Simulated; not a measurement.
# Minibands of ZnS/BeTe superlattices, part 3 of 5

Aim: gap, minibands and decay constants of ZnS/BeTe superlattices of several periods. The crystals are ZnS zinc blende(111) and BeTe zinc blende(111), on a common net of side 4.002 Å (+3.9 % and +0.0 % against typed lattice constants near PBE's). Layer spacings come from each crystal relaxed along the normal on that net, and the joins take bond lengths estimated from both crystals. The stacks are then relaxed. The first steps treat the bulk crystals alone. r2SCAN has lattice constants of its own, so the true strain differs.

r2SCAN DFT, plane waves, PAW files (the session's first sound run).

So far, gap on path (eV): step 3 (band edges, strain 0.0385, crystal ZnS zinc blende(111)) 2.11; step 5 (the bulk crystal and its band edges, strain -0.0001, crystal BeTe zinc …) 2.37.

## (7) Band edges of the superlattice, atomic layers of each crystal 8×4

The band edges of this cell are searched, off the mesh as well. The next step's energy window follows from its gap.

input.yaml

```yaml
crystal:
  lattice:
    - [4.002, 0.0, 0.0]
    - [-2.001, 3.4658336659, 0.0]
    - [0.0, 0.0, 18.6202175733]
  atoms:
    - { symbol: S, position: [0.0, 0.0, -0.0003048799] }
    - { symbol: Zn, position: [0.3333333333, 0.6666666667, 0.0369849806] }
    - { symbol: S, position: [0.3333333333, 0.6666666667, 0.1624478523] }
    - { symbol: Zn, position: [0.6666666667, 0.3333333333, 0.1995620287] }
    - { symbol: S, position: [0.6666666667, 0.3333333333, 0.3249834401] }
    - { symbol: Zn, position: [0.0, 0.0, 0.3620088691] }
    - { symbol: S, position: [0.0, 0.0, 0.487486366] }
    - { symbol: Zn, position: [0.3333333333, 0.6666666667, 0.5249696756] }
    - { symbol: Te, position: [0.3333333333, 0.6666666667, 0.6669507786] }
    - { symbol: Be, position: [0.6666666667, 0.3333333333, 0.7105577094] }
    - { symbol: Te, position: [0.6666666667, 0.3333333333, 0.8419365146] }
    - { symbol: Be, position: [0.0, 0.0, 0.8875755473] }
kpoints:
  mp_grid: { grid: [8, 8, 2] }
  band_path: { path: [VBM, CBM], npoints: 24 }
scf:
  occupations: { method: fixed }
  max_iter: 120
hamiltonian:
  xc: r2scan
output:
  eigenvalues: true
  write_potential: true
  write_density: true
  volumetric_format: npy
  elf: true
```

Command:

```bash
$ dft run input.yaml --threads 4 --pin off --max-ram 10240MiB --backend cpu --events-out ev --progress --plain --runs-dir out
```

Numbers of over 12 decimals in the logs are rounded to 6 here.

Output:

```text
[...]
Crystal: 12 atoms, lattice volume = 258.267 Å³
Basis set: ecut = 500 eV, 6613 PW (Γ), exchange–correlation on 120×120×576 points (64 copies of the dense FFT grid, shifted against one another)
Bands: 66, of which v1, the nominal top of the filled ones, is band 54 counted from 1 (53 counted from 0)
Symmetry: 6 space group operations
[...]
k-points: 20 of 128 (time reversal used)
[...]
SCF iter   1: F=—  HF=-31111.724491 eV  |F-HF|=—  |Δ(HF+E_count)|=         —  Δρ=1.23e-2  dr2=2.41e-1  dr2_τ=5.53e-2  ethr=1.77e-3  ⟨swp⟩=5.6  Hψ=4860  notcnv=0  defer=176
[...]
SCF iter   9: F=-31111.768671 eV  HF=-31111.768671 eV  |F-HF|=6.23e-9  |Δ(HF+E_count)|=   1.64e-7  Δρ=2.72e-6  dr2=2.29e-8  dr2_τ=5.90e-10  ethr=9.26e-11  ⟨swp⟩=16.2  Hψ=7085  notcnv=0
SCF 1 converged in 9 iterations: F = -31111.768671 eV  dr2 = 2.29e-8
[...]
SCF converged after 9 iterations
Free energy (F): -31111.768671 eV
[...]
Internal energy: -31111.768671 eV  (E = F + TS)
E sigma→0 (E₀):  -31111.768671 eV
Fermi energy:    6.143680 eV
[...]
--- Band table (eV; the first three rows and the last of 20) ---
  k-point 0: bands = [... 50 lower, 5.5379, 5.6047, 6.1437, 6.1437, 7.6902, 8.3207, 8.4260, 8.5064, ... 8 higher]
  k-point 1: bands = [... 50 lower, 5.5413, 5.5413, 6.1423, 6.1423, 7.9689, 8.1607, 8.3725, 8.5016, ... 8 higher]
  k-point 2: bands = [... 50 lower, 5.2720, 5.2789, 5.5331, 5.9417, 8.4024, 8.9297, 8.9984, 9.0353, ... 8 higher]
  k-point 19: bands = [... 50 lower, 3.7317, 3.9400, 4.2060, 4.5750, 9.9923, 10.1495, 10.3666, 10.4740, ... 8 higher]
```

The job ended after 63 s (4 threads of Intel Xeon Platinum 8488C (Sapphire Rapids), shared host; peak memory 1.6 GiB; 4.1 min of CPU time).

This step gave:

```yaml
gap_on_the_k_mesh: 1.547 eV
gap_on_path: 1.547 eV, by band count; negative where bands overlap
edge_places_on_path: 0, 0 1/A along the path
```

Levels at VBM (eV): -7.30, -7.30, -7.29, -7.25, -7.25, -7.22, -7.21, -7.21, -7.17, -7.17, -7.09, -6.89, -6.89, -6.85, -6.85, -6.82, -6.82, -6.80, -6.80, -6.76, -5.79, -4.65, -4.35, -2.41, -2.15, -2.05, -2.05, -1.84, -1.84, -1.56, -1.56, -1.25, -1.25, -0.61, -0.61, -0.54, 0.00, 0.00, 1.55, 2.18.

ELF in the ca plane at fractional y = 0.333, with atoms of Zn and S and Be and Te within 0.2 Å of it. It is the smooth field of the valence electrons, not physical close to the nuclei.

Ten even steps from '0' (0.00) to '9' (0.85), each cell a mean:
```
33100233211268996201233210136887436766784013
00000111001499799510000000013552278632465100
00000011001496059710000000001200299400256200
00000011001497379610000000002310289510266100
11000121111389998400111100024775368644675101
54201254321147874101454210246887424677873124
75211478741002221114786321367777410245541257
85211578751000111115786321366677400023321268
74211467631024432113676311357787411467752146
```
Columns run along c (18.6 Å), rows up along a (4.0 Å). Atoms in or near the plane, at fractional coordinates: Zn at (0.20, 0.67), S at (0.32, 0.67), Be at (0.71, 0.67), Te at (0.84, 0.67).

Valence density in the ca plane at fractional y = 0.333, with atoms of Zn and S and Be and Te within 0.2 Å of it. It is the smooth field of the valence electrons, not physical close to the nuclei.

Ten steps, logarithmic in the rise over the least value, from '0' (0 e/Å³) to '9' (21 e/Å³), each cell a mean:
```
00000001211012221000000000001111001123210000
00000012553123332100000000000111112366421000
00000014995233133100000000000010112489731000
00000014884233332100000000000110112478621000
00000002332123332000000000000111111244321000
11000011110001111000011000001111000112210000
21100011100000010000122110011111000001100011
22100011100000010000122110011211000000000011
11100011100000111000111100001111000011110001
```
Columns run along c (18.6 Å), rows up along a (4.0 Å). Atoms in or near the plane, at fractional coordinates: Zn at (0.20, 0.67), S at (0.32, 0.67), Be at (0.71, 0.67), Te at (0.84, 0.67).

Electrostatic potential energy in the ca plane at fractional y = 0.333, with atoms of Zn and S and Be and Te within 0.2 Å of it. With pseudopotentials it is smooth inside the atoms' cores, unlike the true potential.

Ten even steps from '0' (-29 eV) to '9' (11 eV), each cell a mean:
```
99999998778998789999999999999988899865689999
99999985114872127999999999999853588578569999
99999971002750105999999999999710177599858999
99999982002760005999999999999720277599758999
99999996446885358999999999999876788655579999
99999999889999889999999999999888999877899999
88899999999999988999988899998789999999999999
88899998999999988999988899998789999999999998
88999999999999999999998899998889999999999999
```
Columns run along c (18.6 Å; values clipped at the 3rd and 97th percentile), rows up along a (4.0 Å). Atoms in or near the plane, at fractional coordinates: Zn at (0.20, 0.67), S at (0.32, 0.67), Be at (0.71, 0.67), Te at (0.84, 0.67).

The searched edges give 1.55 eV, as on the mesh.

## (8) Minibands and complex bands along the stacking, atomic layers of each crystal 8×4, gap between the searched band edges 1.54652 eV

This step: r2SCAN DFT, plane waves, PAW files; complex bands by layer matching along the plane's normal.

The whole cell is now the period, so open channels are minibands and Im kz is the decay through the stack.

Edit input.yaml of step 7 so:

```diff
@@ -20,3 +20,2 @@
   mp_grid: { grid: [8, 8, 2] }
-  band_path: { path: [VBM, CBM], npoints: 24 }
 scf:
@@ -28,5 +27,6 @@
   eigenvalues: true
-  write_potential: true
-  write_density: true
-  volumetric_format: npy
-  elf: true
+  transmission:
+    leads: [[0, 0]]
+    kpoints: [[0.0, 0.0], [0.5, 0.0]]
+    e_range: [-1.5, 3.05]
+    de: 0.06
```

Output:

```text
[...]
Crystal: 12 atoms, lattice volume = 258.267 Å³
Basis set: ecut = 500 eV, 6613 PW (Γ), exchange–correlation on 120×120×576 points (64 copies of the dense FFT grid, shifted against one another)
Bands: 66, of which v1, the nominal top of the filled ones, is band 54 counted from 1 (53 counted from 0)
Symmetry: 6 space group operations
[...]
k-points: 20 of 128 (time reversal used)
[...]
SCF iter   1: F=—  HF=-31111.724491 eV  |F-HF|=—  |Δ(HF+E_count)|=         —  Δρ=1.23e-2  dr2=2.41e-1  dr2_τ=5.53e-2  ethr=1.77e-3  ⟨swp⟩=5.6  Hψ=4860  notcnv=0  defer=176
[...]
SCF iter   9: F=-31111.768671 eV  HF=-31111.768671 eV  |F-HF|=6.23e-9  |Δ(HF+E_count)|=   1.64e-7  Δρ=2.72e-6  dr2=2.29e-8  dr2_τ=5.90e-10  ethr=9.26e-11  ⟨swp⟩=16.2  Hψ=7085  notcnv=0
SCF 1 converged in 9 iterations: F = -31111.768671 eV  dr2 = 2.29e-8
[...]
transmission: 25 of 50 steps passed
transmission: 50 of 50 steps passed
SCF converged after 9 iterations
Free energy (F): -31111.768671 eV
[...]
Internal energy: -31111.768671 eV  (E = F + TS)
E sigma→0 (E₀):  -31111.768671 eV
Fermi energy:    6.143680 eV
[...]
--- Band table (eV; the first three rows and the last of 20) ---
  k-point 0: bands = [... 50 lower, 5.5379, 5.6047, 6.1437, 6.1437, 7.6902, 8.3207, 8.4260, 8.5064, ... 8 higher]
  k-point 1: bands = [... 50 lower, 5.5413, 5.5413, 6.1423, 6.1423, 7.9689, 8.1607, 8.3725, 8.5016, ... 8 higher]
  k-point 2: bands = [... 50 lower, 5.2720, 5.2789, 5.5331, 5.9417, 8.4024, 8.9297, 8.9984, 9.0353, ... 8 higher]
  k-point 19: bands = [... 50 lower, 3.7317, 3.9400, 4.2060, 4.5750, 9.9923, 10.1495, 10.3666, 10.4740, ... 8 higher]
--- Transmission ---
  basis      : 151 plane waves across, 25 finite elements along
  points     : 2, as listed
  energies   : 76 from -1.500000 to 3.000000 eV about the Fermi level, 0.060000 eV apart; the leads are filled to 0.773260 eV, and channels, transmission and decay are at 0.780000 eV
  crystal 0  : Te2Be2S4Zn4, at the sites [0, 0], period 18.6202 Å: whole cells are its period
    offset         : up to 0.0000 Å between an atom of the period and one for which it stands
    channels       : 0.000000e0 a spin
    conductance    : none, the energies end too early or step too widely for 300 K: set another output.transmission.e_range or a lower de, or, where they end at an eighth of basis.ecutwfc, a higher one
    slowest decay  : 0.1499 /Å at (0.0000, 0.0000)
```

Run time: 43 s. Hardware: 4 threads; peak memory 1.5 GiB.

Numbers from this step:

| Property | Result |
| --- | --- |
| decay constant at the filling level, zone centre | 0.1499 Å⁻¹ |
| decay constant at the filling level, slowest listed point | 0.1499 Å⁻¹ |

Lower lead, k parallel (0, 0); values up to 0.9679 1/Å, a degenerate pair printed once or twice; energies at which all values exceed this have no row. The Im kz of the slowest decaying states by energy, zero at the highest filled level on the SCF mesh:

| energy (eV) | decay 1 (Å⁻¹) | decay 2 (Å⁻¹) | decay 3 (Å⁻¹) | decay 4 (Å⁻¹) |
| --- | --- | --- | --- | --- |
| -1.50 | 0.169 | - | - | - |
| -1.32 | 0.0232 | 0.183 | - | - |
| -1.14 | 0.0386 | 0.231 | - | - |
| -0.96 | 0.0214 | 0.278 | - | - |
| -0.78 | 0.272 | - | - | - |
| -0.60 | 0.0819 | - | - | - |
| -0.42 | 0.0693 | 0.290 | - | - |
| -0.24 | 0.105 | 0.311 | - | - |
| -0.06 | 0.126 | 0.268 | - | - |
| 0.00 | 0.0217 | 0.131 | - | - |
| 0.12 | 0.140 | 0.329 | - | - |
| 0.30 | 0.148 | 0.394 | - | - |
| 0.48 | 0.152 | 0.431 | - | - |
| 0.66 | 0.152 | 0.456 | - | - |
| 0.84 | 0.148 | 0.475 | 0.959 | - |
| 1.02 | 0.138 | 0.488 | 0.925 | - |
| 1.20 | 0.121 | 0.498 | 0.892 | - |
| 1.38 | 0.0903 | 0.505 | 0.860 | - |
| 1.56 | 0.509 | 0.833 | - | - |
| 1.74 | 0.511 | 0.837 | - | - |
| 1.92 | 0.0321 | 0.511 | 0.740 | 0.966 |
| 2.10 | 0.509 | 0.572 | 0.947 | - |
| 2.28 | 0.424 | 0.505 | 0.927 | - |
| 2.46 | 0.120 | 0.457 | 0.500 | 0.907 |
| 2.64 | 0.164 | 0.489 | 0.493 | 0.886 |
| 2.82 | 0.194 | 0.484 | 0.484 | 0.865 |
| 3.00 | 0.217 | 0.463 | 0.473 | 0.843 |

Lower lead, k parallel (0.5, 0); values up to 0.9679 1/Å, a degenerate pair printed once or twice; energies at which all values exceed this have no row. Im kz of the slowest decaying states against energy, zero at the highest filled level on the SCF mesh:

| energy (eV) | decay 1 (Å⁻¹) | decay 2 (Å⁻¹) | decay 3 (Å⁻¹) | decay 4 (Å⁻¹) |
| --- | --- | --- | --- | --- |
| -1.50 | 0.0390 | 0.197 | 0.303 | - |
| -1.32 | 0.201 | 0.314 | - | - |
| -1.14 | 0.114 | 0.124 | 0.323 | - |
| -0.96 | 0.159 | 0.272 | 0.330 | - |
| -0.78 | 0.188 | 0.327 | 0.335 | - |
| -0.60 | 0.210 | 0.339 | 0.365 | 0.960 |
| -0.42 | 0.227 | 0.341 | 0.393 | 0.933 |
| -0.24 | 0.239 | 0.342 | 0.416 | 0.905 |
| -0.06 | 0.249 | 0.342 | 0.434 | 0.877 |
| 0.00 | 0.252 | 0.342 | 0.439 | 0.868 |
| 0.12 | 0.257 | 0.341 | 0.449 | 0.848 |
| 0.30 | 0.262 | 0.338 | 0.461 | 0.819 |
| 0.48 | 0.266 | 0.335 | 0.471 | 0.789 |
| 0.66 | 0.267 | 0.330 | 0.479 | 0.758 |
| 0.84 | 0.267 | 0.324 | 0.485 | 0.725 |
| 1.02 | 0.265 | 0.317 | 0.490 | 0.692 |
| 1.20 | 0.262 | 0.308 | 0.493 | 0.657 |
| 1.38 | 0.257 | 0.298 | 0.495 | 0.620 |
| 1.56 | 0.250 | 0.286 | 0.496 | 0.581 |
| 1.74 | 0.241 | 0.272 | 0.495 | 0.539 |
| 1.92 | 0.230 | 0.255 | 0.493 | 0.494 |
| 2.10 | 0.216 | 0.233 | 0.445 | 0.491 |
| 2.28 | 0.200 | 0.392 | 0.487 | - |
| 2.46 | 0.157 | 0.168 | 0.335 | 0.482 |
| 2.64 | 0.139 | 0.280 | 0.477 | - |
| 2.82 | 0.0238 | 0.0816 | 0.232 | 0.470 |
| 3.00 | 0.0488 | 0.188 | 0.462 | - |

At the listed wavevectors the last open channel is at -0.54 eV and the next at +1.56 eV on the grid, wider than the gap, since narrow bands can fall between grid energies. At +0.78 eV, the grid energy nearest the filling level (the middle of the gap on the SCF mesh), the slowest state at the listed wavevectors decays with κ = 0.150 Å⁻¹, its amplitude falling by e over 6.7 Å.

(Part 3 of 5 ends here.)

[Logs are printed without paths, hosts, clocks, repeated set-up lines and the standing remarks that a program may print on its own settings, such as how far it seeks lower states.]

[Hosts, paths, dates, database ids (printed as entryN), source tags and the programs' standing remarks are cut or masked in the printed files.]
